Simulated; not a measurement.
Computed results, one entry a study.

```json
{"subject": "The 2H-WSeTe monolayer under a gate", "lattice_ang": [[3.3956, 0.0, -0.0], [-1.6978, 2.9407, 0.0], [0.0, 0.0, 37.413]], "atoms": [["Te", 0.3333, 0.6667, 0.4531], ["W", 1.0, 1.0, 0.5033], ["Se", 0.3333, 0.6667, 0.5469]], "method": "plane-wave DFT, PBE-D3(BJ), built-in PAW (and 1 further level or step)", "program": "unnamed code", "settings_of_one_run": "cutoff 420 eV, 48×48×1 k-mesh, Fermi-Dirac occupations, smearing width 0.02585 eV, 1 layers, stack 2H-WSeTe monolayer, gates one, above, added electrons 0, PAW set soft 2, distance from the layer to a gate 6.5 Å", "cost": "12 runs, 23 min in all on 4 threads of Arm Neoverse V1, shared host (the runs of this entry)", "notes": "The program’s warnings: xc potential rough in thin density. Spin-orbit coupling is left out, which matters for the bands of elements this heavy.", "results": {"gap_with_uncharged_gates": "1.44 eV", "gate_voltage_at_10x1e13_holes_per_cm2": "-10.68 V", "fermi_level_shift_at_10x1e13_holes_per_cm2": "-0.80 eV", "gate_voltage_at_10x1e13_electrons_per_cm2": "+9.95 V", "fermi_level_shift_at_10x1e13_electrons_per_cm2": "+0.73 eV", "total_capacitance_near_8x1e13_holes_per_cm2": "1.62 µF/cm²", "mean_quantum_capacitance_near_2x1e13_holes_per_cm2": "66 µF/cm²"}}
```

[Logs are printed without paths, hosts, clocks, repeated set-up lines and the standing remarks that a program may print on its own settings, such as how far it seeks lower states.]

[Hosts, paths, dates, database ids (printed as entryN), source tags and the programs' standing remarks are cut or masked in the printed files.]

[Maps of the electrostatic potential energy from the program leave out the sawtooth potential of an applied field or a dipole correction, so their vacuum need not be flat; planar profiles and work functions include it.]
